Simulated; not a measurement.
**Tc of P2W (Cmc2_1) from its phonons**

Wanted: λ, ω_log and Tc of P2W (Cmc2_1). The cell shown first is a relaxed one, from steps not shown here.

Calculated with an electronic-structure code; DFT PBEsol, scalar-relativistic, plane waves, PAW; PAW set soft_1.

## 1. The cell after earlier relaxation steps

Symmetry: Cmc2_1, No. 36, orthorhombic system. Conventional cell: a = 3.151 Å, b = 11.137 Å, c = 4.951 Å, α = 90.00°, β = 90.00°, γ = 90.00°. Nearest to P lie 1 P at 2.16 Å and 4 W at 2.48 Å. P has 1 P at 2.16 Å and 3 W at 2.48 Å nearest. W has 7 P at 2.48 Å nearest. Farther neighbours are not listed.

## 2. Electron–phonon run: q 2×2×2, k 8×8×4, scattering 12×12×8

The run that gives the couplings also evaluates McMillan's and Allen and Dynes's formulas and, where asked, the Eliashberg equations, over a range of μ*.

Input file input.yaml:

```yaml
crystal:
  lattice:
    - [1.5753813543, -5.5683670626, 0.0]
    - [1.5753813543, 5.5683670626, 0.0]
    - [0.0, 0.0, 4.9513863041]
  atoms:
    - { symbol: P, position: [0.570115725, 0.429884275, 0.1173008883] }
    - { symbol: P, position: [0.429884275, 0.570115725, 0.6173008883] }
    - { symbol: P, position: [0.7030468207, 0.2969531793, 0.7993096439] }
    - { symbol: P, position: [0.2969531793, 0.7030468207, 0.2993096439] }
    - { symbol: W, position: [0.906782156, 0.093217844, 0.0003894677] }
    - { symbol: W, position: [0.093217844, 0.906782156, 0.5003894677] }
kpoints:
  mp_grid: { grid: [8, 8, 4] }
hamiltonian:
  xc: pbesol
  pseudopotentials: { kind: paw, paw: { folder: soft_1 }, xc_functional: pbe }
scf:
  occupations: { method: methfessel_paxton, width: 0.2 }
output:
  eigenvalues: true
phonons:
  method: dfpt
  qmesh: [2, 2, 2]
  temperatures: { t_max: 1000, t_step: 50 }
  qpath:
    path:
      - [[0.0, 0.0, 0.0], [-0.5, 0.5, 0.0]]
      - [[0.0, 0.0, 0.0], [0.0, 0.0, 0.5]]
    npoints: 6
  electrical_resistivity:
    mesh: [12, 12, 8]
    temperatures: [20.0, 50.0, 80.0, 100.0, 150.0, 200.0, 273.0, 300.0, 400.0, 500.0, 600.0, 800.0]
  superconductivity: { mesh: [12, 12, 8] }
```

Command:

```
> dft run input.yaml --threads 16 --pin off --max-ram 92160MiB --backend cuda --events-out ev --progress --plain --runs-dir out --max-vram 78GiB
```

Numbers of over 12 decimals in the logs are rounded to 6 here.

The log of the run:

```text
Warning: phonons: the dynamical matrix that this run interpolates holds no multipole term above the dipole-dipole one, and a site of this crystal is no centre of inversion, so its interpolated transverse optical and acoustic branches and sound speeds can stay off near Gamma, and the density of states and the thermodynamics with them. What a run solves at a wave vector of phonons.qpoints, Gamma apart, where the deck admits one, is free of this, and under fd what a larger phonons.supercell samples
Engine: dft, aarch64-unknown-linux-gnu
Pseudopotentials: kind: paw
Pseudopotential: P, paw, valence charge 5, recommended cutoff 420 eV (normal), soft_1/P.paw
Pseudopotential: W, paw, valence charge 14, recommended cutoff 420 eV (normal), soft_1/W.paw
Functional definition: PBEsol
  exchange = pbesol_x
  correlation = pbesol_c
[...]
Crystal: 6 atoms, lattice volume = 86.870 Å³
Basis set: ecut = 420 eV, 1723 PW (Γ), exchange–correlation on 80×80×72 points (8 copies of the dense FFT grid, shifted against one another)
Bands: 30, of which v1, the nominal top of the filled ones, is band 24 counted from 1 (23 counted from 0)
Symmetry: 4 space group operations
k-points: 63 of 256 (time reversal used)
Non-local potential: P, projectors of the file, l = 0: 2, l = 1: 2, l = 2: 1
Non-local potential: W, projectors of the file, l = 0: 3, l = 1: 2, l = 2: 2, l = 3: 1
PAW form: soft (Blöchl's): semilocal exchange-correlation on the pseudo side does not see the compensation charge
PAW frozen core: P, regenerated for the run's functional, and the local potential with it (the file was generated under x = pbe(κ = 0.804, μ = 0.219515), c = pbe(β = 0.066725))
PAW frozen core: W, regenerated for the run's functional, and the local potential with it (the file was generated under x = pbe(κ = 0.804, μ = 0.219515), c = pbe(β = 0.066725))
PAW one-centre angular grid: P, 110 points (default); XC on 64 Gauss nodes
PAW one-centre angular grid: W, 590 points (default); XC on 64 Gauss nodes
Initial density: superposition of atomic densities (chi_scale 0.1, normalization cell, long waves kept (reshape's long-wave potential 0.00 eV rms))
Initial wavefunctions: pseudopotential atomic-orbital guess
[...]
Functional: x = pbesol(κ = 0.804, μ = 0.123457), c = pbesol(β = 0.046)
SCF iter   1: F=—  HF=-23478.802556 eV  |F-HF|=—  |Δ(HF+E_count)|=         —  Δρ=5.12e-2  dr2=1.70e0  ethr=3.10e-3  ⟨swp⟩=6.4  Hψ=9209  notcnv=0
preconditioner: auto → Kerker (q_TF=auto, 2.471 Å⁻¹)  [metal: Δε(μ)=0.112 eV  Ē_g=8.223 eV  σ=0.200 eV  W_gap=0.44  n_scr=22 (ndim 8)  ℏωp=22.5 eV  f_vac=0.000  D(μ)=0.87/eV (n_scr^D=4)]
SCF iter   2: F=—  HF=-23478.424227 eV  |F-HF|=—  |Δ(HF+E_count)|=   3.78e-1  S|Δr|=    0.00e0  Δρ=2.91e-2  dr2=5.40e-1  ethr=3.10e-3  ⟨swp⟩=2.0  Hψ=2720  notcnv=0
preconditioner: auto → Resta (q_TF=auto, 2.471 Å⁻¹)  ε∞=8.7  [insulator: Δε(μ)=0.151 eV  Ē_g=8.122 eV  σ=0.200 eV  W_gap=0.50  n_scr=22 (ndim 8)  ℏωp=22.5 eV  f_vac=0.000  D(μ)=0.67/eV (n_scr^D=2)  ε∞_Penn≈8.7]
SCF iter   3: F=—  HF=-23478.251265 eV  |F-HF|=—  |Δ(HF+E_count)|=   1.73e-1  S|Δr|=    0.00e0  Δρ=4.78e-3  dr2=2.77e-2  ethr=1.12e-3  ⟨swp⟩=2.6  Hψ=3235  notcnv=0
[...]
SCF iter   9: F=-23478.245061 eV  HF=-23478.245061 eV  |F-HF|=7.28e-12  |Δ(HF+E_count)|=  5.09e-11  S|Δr|=    0.00e0  Δρ=1.04e-7  dr2=8.76e-12  ethr=1.00e-12  ⟨swp⟩=5.0  Hψ=10438  notcnv=0
SCF 1 converged in 9 iterations: F = -23478.245061 eV  dr2 = 8.76e-12
  greatest PAW one-centre occupation: 0.999 electrons in one spin orbital (limit 2), on the W atom at site 5 (counted from 0), in its partial waves of l = 0
[...]
iter 1 solved again at ethr=1.32e-7 eV; its pass at ethr=3.10e-3 eV (dr2=6.36e-5 eV) is discarded
SCF iter   1: F=—  HF=-23478.244984 eV  |F-HF|=—  |Δ(HF+E_count)|=         —  Δρ=9.51e-7  dr2=7.50e-10  ethr=1.32e-7  ⟨swp⟩=3.7  Hψ=14602  notcnv=0
eigensolver tolerance schedule: the retry pair's looser diagonalisation over-reported the residual by 84755.39 of it (diagonalisation noise at an unbounded share of the residual, at the tolerance the schedule requests for it); recorded, not acted on — ethr = c·dr2/N_el stays at c = 1.0e-1
[...]
SCF 2 converged in 4 iterations: F = -23478.245061 eV  dr2 = 3.92e-13
[...]
SCF 3 converged in 9 iterations: F = -23478.245061 eV  dr2 = 8.80e-12
[...]
SCF converged after 9 iterations
[...]
Hall coefficient in a weak field at 50 K (a third of the trace): -2.353e-9 m³/C (as a tensor it moves by 8.5 % between the two finest meshes); by each state's relaxation time: -2.394e-9 m³/C; by a constant relaxation time: -1.839e-9 m³/C
  mean free path at 80 K (of a tensor a third of its trace): 226 nm by what each carries, 155 by the Fermi surface alone
  Hall coefficient in a weak field at 80 K (a third of the trace): -2.083e-9 m³/C (as a tensor it moves by 10.2 % between the two finest meshes); by each state's relaxation time: -2.071e-9 m³/C; by a constant relaxation time: -1.838e-9 m³/C
  mean free path at 100 K (of a tensor a third of its trace): 124 nm by what each carries, 87.0 by the Fermi surface alone
  Hall coefficient in a weak field at 100 K (a third of the trace): -1.998e-9 m³/C (as a tensor it moves by 9.4 % between the two finest meshes); by each state's relaxation time: -1.983e-9 m³/C; by a constant relaxation time: -1.838e-9 m³/C
  mean free path at 150 K (of a tensor a third of its trace): 48.3 nm by what each carries, 35.7 by the Fermi surface alone
  Hall coefficient in a weak field at 150 K (a third of the trace): -1.898e-9 m³/C (as a tensor it moves by 7.4 % between the two finest meshes); by each state's relaxation time: -1.871e-9 m³/C; by a constant relaxation time: -1.837e-9 m³/C
  mean free path at 200 K (of a tensor a third of its trace): 27.9 nm by what each carries, 21.4 by the Fermi surface alone
  Hall coefficient in a weak field at 200 K (a third of the trace): -1.847e-9 m³/C (as a tensor it moves by 7.5 % between the two finest meshes); by each state's relaxation time: -1.809e-9 m³/C; by a constant relaxation time: -1.835e-9 m³/C
  mean free path at 273 K (of a tensor a third of its trace): 17.2 nm by what each carries, 13.5 by the Fermi surface alone
  Hall coefficient in a weak field at 273 K (a third of the trace): -1.804e-9 m³/C (as a tensor it moves by 8.5 % between the two finest meshes); by each state's relaxation time: -1.758e-9 m³/C; by a constant relaxation time: -1.829e-9 m³/C
  mean free path at 300 K (of a tensor a third of its trace): 15.1 nm by what each carries, 12.0 by the Fermi surface alone
  Hall coefficient in a weak field at 300 K (a third of the trace): -1.792e-9 m³/C (as a tensor it moves by 8.9 % between the two finest meshes); by each state's relaxation time: -1.744e-9 m³/C; by a constant relaxation time: -1.825e-9 m³/C
  mean free path at 400 K (of a tensor a third of its trace): 10.5 nm by what each carries, 8.50 by the Fermi surface alone
  Hall coefficient in a weak field at 400 K (a third of the trace): -1.753e-9 m³/C (as a tensor it moves by 10.0 % between the two finest meshes); by each state's relaxation time: -1.702e-9 m³/C; by a constant relaxation time: -1.805e-9 m³/C
  mean free path at 500 K (of a tensor a third of its trace): 8.27 nm by what each carries, 6.71 by the Fermi surface alone
  Hall coefficient in a weak field at 500 K (a third of the trace): -1.713e-9 m³/C (as a tensor it moves by 11.0 % between the two finest meshes); by each state's relaxation time: -1.661e-9 m³/C; by a constant relaxation time: -1.776e-9 m³/C
  mean free path at 600 K (of a tensor a third of its trace): 6.88 nm by what each carries, 5.61 by the Fermi surface alone
  Hall coefficient in a weak field at 600 K (a third of the trace): -1.668e-9 m³/C (as a tensor it moves by 12.0 % between the two finest meshes); by each state's relaxation time: -1.616e-9 m³/C; by a constant relaxation time: -1.738e-9 m³/C
  mean free path at 800 K (of a tensor a third of its trace): 5.24 nm by what each carries, 4.32 by the Fermi surface alone
  Hall coefficient in a weak field at 800 K (a third of the trace): -1.565e-9 m³/C (how far it moves between the two finest meshes is not known); by each state's relaxation time: -1.514e-9 m³/C; by a constant relaxation time: -1.639e-9 m³/C
  the resistivity times a path that all electrons share, by the Fermi surface of the deck's mesh alone (a third of the trace): 4.823e-15 Ω·m²
  not converged in the mesh (λ; λ_tr; the resistivity at 20 K by 57.75 %; the resistivity at 50 K by 2.88 %; the resistivity at 80 K by 16.72 %; the resistivity at 100 K by 21.03 %; the resistivity at 150 K by 25.43 %; the resistivity at 200 K by 27.67 %; the resistivity at 273 K by 30.11 %; the resistivity at 300 K by 30.88 %; the resistivity at 400 K by 33.36 %; the resistivity at 500 K by 35.34 %; the resistivity  [...]
  vibrations of 8 cells: unjudged by the run; compare a larger repeat
  the changes of the potential over all sites missed a rigid shift's by 0.00 % (the site terms' by 0.00 %)
  between the force constants' wavevectors the phonons are obtained by Fourier interpolation alone: along a vector of fewer than three repeats the shortest translation of the supercell is 6.302 Å, and under 7.500 Å the phonon self-energy is left out by default: enlarge phonons.supercell (under dfpt, phonons.qmesh)
--- Superconductivity: potentials and phonons of a 2×2×2 supercell ---
           mesh         λ    ħω_log (meV)  μ* declared at (meV)
        12×12×8    0.1819          26.434               32.920
          6×6×4    0.1675          28.775               34.623
  λ by the species' shares of the modes' patterns: P 0.0938, W 0.0881
  with the Fermi level up to 67.7 meV (the hardest mode) off, states and modes as they are: density of states 0.5679 to 0.6368 /eV of one spin and cell, λ 0.1720 to 0.2069
  transition temperature on the deck's mesh (K), isotropic and anisotropic, restricted to the Fermi surface (FSR) and over the full bandwidth (FBW), and the last with the density of states resolved in a narrower window:
        μ*   McMillan   Allen–Dynes      iso. FSR      iso. FBW    aniso. FSR    aniso. FBW  narrow window
      0.08      0.000         0.000    none_found    none_found    none_found    none_found     none_found
      0.10      0.000         0.000    none_found    none_found    none_found    none_found     none_found
      0.12      0.000         0.000    none_found    none_found    none_found    none_found     none_found
      0.13      0.000         0.000    none_found    none_found    none_found    none_found     none_found
      0.14      0.000         0.000    none_found    none_found    none_found    none_found     none_found
      0.16      0.000         0.000    none_found    none_found    none_found    none_found     none_found
      0.20          -             -    none_found    none_found    none_found    none_found     none_found
  none_found: no transition down to 0.1 K
  isotope coefficients −∂ln Tc/∂ln M under μ* = 0.13, the force constants as they are, of the isotropic transitions restricted to the Fermi surface and over the full bandwidth: P - and -, W - and -
  not converged in the mesh (λ): between neighbouring meshes, the two finest first, λ moves by 7.95 % and the anisotropic transition temperature over the full bandwidth at μ* = 0.13 by nothing (neither mesh has one); converged means that the two finest part by at most 2.00 % and 5.00 %
  vibrations of 8 cells: unjudged by the run; compare a larger repeat
  the changes of the potential over all sites missed a rigid shift's by 0.00 % (the site terms' by 0.00 %)
  between the force constants' wavevectors the phonons are obtained by Fourier interpolation alone: along a vector of fewer than three repeats the shortest translation of the supercell is 6.302 Å, and under 7.500 Å the phonon self-energy is left out by default: enlarge phonons.supercell (under dfpt, phonons.qmesh)
```

Run time: 26 s. Hardware: 1 × NVIDIA GB200 with 16 threads of Arm Neoverse V2, shared host; peak memory 2.2 GiB.

The column dr2 measures how far the density is from self-consistency, as an energy; F and HF (Harris–Foulkes) agree once it is small.

This step gave:

```
volume per atom                                                                : 14.48 Å³/atom
metallic on mesh                                                               : yes
gap on the k-mesh                                                              : 0 eV
zero point energy                                                              : 0.3245 eV/cell
share of imaginary modes in the plain interpolation between solved wavevectors : 0
highest frequency, solved or plainly interpolated                              : 546 cm⁻¹
Debye temperature (second moment)                                              : 587 K
resistivity at 300 K                                                           : 39.3 μΩ cm, mean of the axes
coupling constant λ                                                            : 0.1819
density of states at the Fermi level                                           : 0.5775 states/eV a spin and cell
log mean phonon energy ħω_log                                                  : 26.43 meV
transport coupling constant λ_tr                                               : 0.1935, 0.1823, 0.1695 (xx, yy, zz)
Drude plasma energy                                                            : 2.321, 1.838, 2.66 eV (xx, yy, zz)
resistivity times mean free path                                               : 38.14, 77.43, 29.12 × 10⁻¹⁶ Ω m² (xx, yy, zz)
second-moment phonon energy ħω₂                                                : 32.92 meV
```

An empty cell: under 1 mK by a formula, or no transition down to the floor of the Eliashberg search. Transition temperatures:

```tsv
μ*	McMillan Tc (K)	Allen–Dynes Tc (K)
0.08	-	-
0.1	-	-
0.12	-	-
0.13	-	-
0.14	-	-
0.16	-	-
0.2	-	-
```

## 3. Coupling and resistivity: q 3×3×2, k 9×9×6, scattering 16×16×8

The next rung changes the q mesh, which sets the reach of the force constants and couplings; the k mesh of the density and its response; the scattering mesh, which samples the Fermi surface.

Changes to input.yaml since step 2:

```diff
@@ -13,3 +13,3 @@
 kpoints:
-  mp_grid: { grid: [8, 8, 4] }
+  mp_grid: { grid: [9, 9, 6] }
 hamiltonian:
@@ -23,3 +23,3 @@
   method: dfpt
-  qmesh: [2, 2, 2]
+  qmesh: [3, 3, 2]
   temperatures: { t_max: 1000, t_step: 50 }
@@ -31,4 +31,4 @@
   electrical_resistivity:
-    mesh: [12, 12, 8]
+    mesh: [16, 16, 8]
     temperatures: [20.0, 50.0, 80.0, 100.0, 150.0, 200.0, 273.0, 300.0, 400.0, 500.0, 600.0, 800.0]
-  superconductivity: { mesh: [12, 12, 8] }
+  superconductivity: { mesh: [16, 16, 8] }
```

The log of the run:

```text
[...]
Crystal: 6 atoms, lattice volume = 86.870 Å³
Basis set: ecut = 420 eV, 1723 PW (Γ), exchange–correlation on 80×80×72 points (8 copies of the dense FFT grid, shifted against one another)
Bands: 30, of which v1, the nominal top of the filled ones, is band 24 counted from 1 (23 counted from 0)
Symmetry: 4 space group operations
k-points: 100 of 486 (time reversal used)
[...]
SCF iter   1: F=—  HF=-23478.806550 eV  |F-HF|=—  |Δ(HF+E_count)|=         —  Δρ=5.12e-2  dr2=1.71e0  ethr=3.10e-3  ⟨swp⟩=6.3  Hψ=15046  notcnv=0
[...]
SCF iter   2: F=—  HF=-23478.424666 eV  |F-HF|=—  |Δ(HF+E_count)|=   3.82e-1  S|Δr|=    0.00e0  Δρ=2.90e-2  dr2=5.34e-1  ethr=3.10e-3  ⟨swp⟩=2.0  Hψ=4344  notcnv=0
[...]
SCF iter  10: F=-23478.246682 eV  HF=-23478.246682 eV  |F-HF|=3.64e-12  |Δ(HF+E_count)|=  1.09e-11  S|Δr|=    0.00e0  Δρ=4.31e-8  dr2=2.13e-12  ethr=1.00e-12  ⟨swp⟩=6.2  Hψ=14284  notcnv=0
SCF 1 converged in 10 iterations: F = -23478.246682 eV  dr2 = 2.13e-12
[...]
SCF iter   2: F=—  HF=-23478.246682 eV  |F-HF|=—  |Δ(HF+E_count)|=   4.19e-5  S|Δr|=    0.00e0  Δρ=5.01e-7  dr2=1.80e-10  ethr=2.20e-12  ⟨swp⟩=3.6  Hψ=7223  notcnv=0
[...]
SCF 2 converged in 5 iterations: F = -23478.246682 eV  dr2 = 1.86e-12
[...]
SCF 3 converged in 10 iterations: F = -23478.246682 eV  dr2 = 2.11e-12
[...]
SCF converged after 10 iterations
[...]
vibrations of 18 cells: unjudged by the run; compare a larger repeat
[...]
--- Superconductivity: potentials and phonons of a 3×3×2 supercell ---
           mesh         λ    ħω_log (meV)  μ* declared at (meV)
        16×16×8    0.1934          25.846               32.277
          8×8×4    0.1495          27.445               33.631
  λ by the species' shares of the modes' patterns: P 0.0955, W 0.0979
[...]
0.08      0.002         0.002    none_found    none_found    none_found    none_found     none_found
      0.10      0.000         0.000    none_found    none_found    none_found    none_found     none_found
      0.12      0.000         0.000    none_found    none_found    none_found    none_found     none_found
      0.13      0.000         0.000    none_found    none_found    none_found    none_found     none_found
      0.14      0.000         0.000    none_found    none_found    none_found    none_found     none_found
      0.16      0.000         0.000    none_found    none_found    none_found    none_found     none_found
      0.20          -             -    none_found    none_found    none_found    none_found     none_found
  none_found: no transition down to 0.1 K
[...]
vibrations of 18 cells: unjudged by the run; compare a larger repeat
[...]
```

It took 92 s on 1 × NVIDIA GB200 with 16 threads; peak memory 5.9 GiB; 9.8 min of CPU time.

Numbers from this step:

* zero point energy: 0.3237 eV/cell
* highest frequency, solved or plainly interpolated: 545 cm⁻¹
* Debye temperature (second moment): 586 K
* resistivity at 300 K: 37.96 μΩ cm, mean of the axes
* coupling constant λ: 0.1934
* density of states at the Fermi level: 0.5882 states/eV a spin and cell
* log mean phonon energy ħω_log: 25.85 meV
* transport coupling constant λ_tr: 0.1996, 0.1931, 0.1764 (xx, yy, zz)
* Drude plasma energy: 2.334, 1.93, 2.701 eV (xx, yy, zz)
* resistivity times mean free path: 38.48, 77.41, 28.73 × 10⁻¹⁶ Ω m² (xx, yy, zz)
* second-moment phonon energy ħω₂: 32.28 meV

An empty cell: under 1 mK by a formula, or no transition down to the floor of the Eliashberg search. Transition temperatures:

```tsv
μ*	McMillan Tc (K)	Allen–Dynes Tc (K)
0.08	0.0016	0.00161
0.1	-	-
0.12	-	-
0.13	-	-
0.14	-	-
0.16	-	-
0.2	-	-
```

[end of part 1 of 2]

[Logs are printed without paths, hosts, clocks, repeated set-up lines and the standing remarks that a program may print on its own settings, such as how far it seeks lower states.]

[Hosts, paths, dates, database ids (printed as entryN), source tags and the programs' standing remarks are cut or masked in the printed files.]
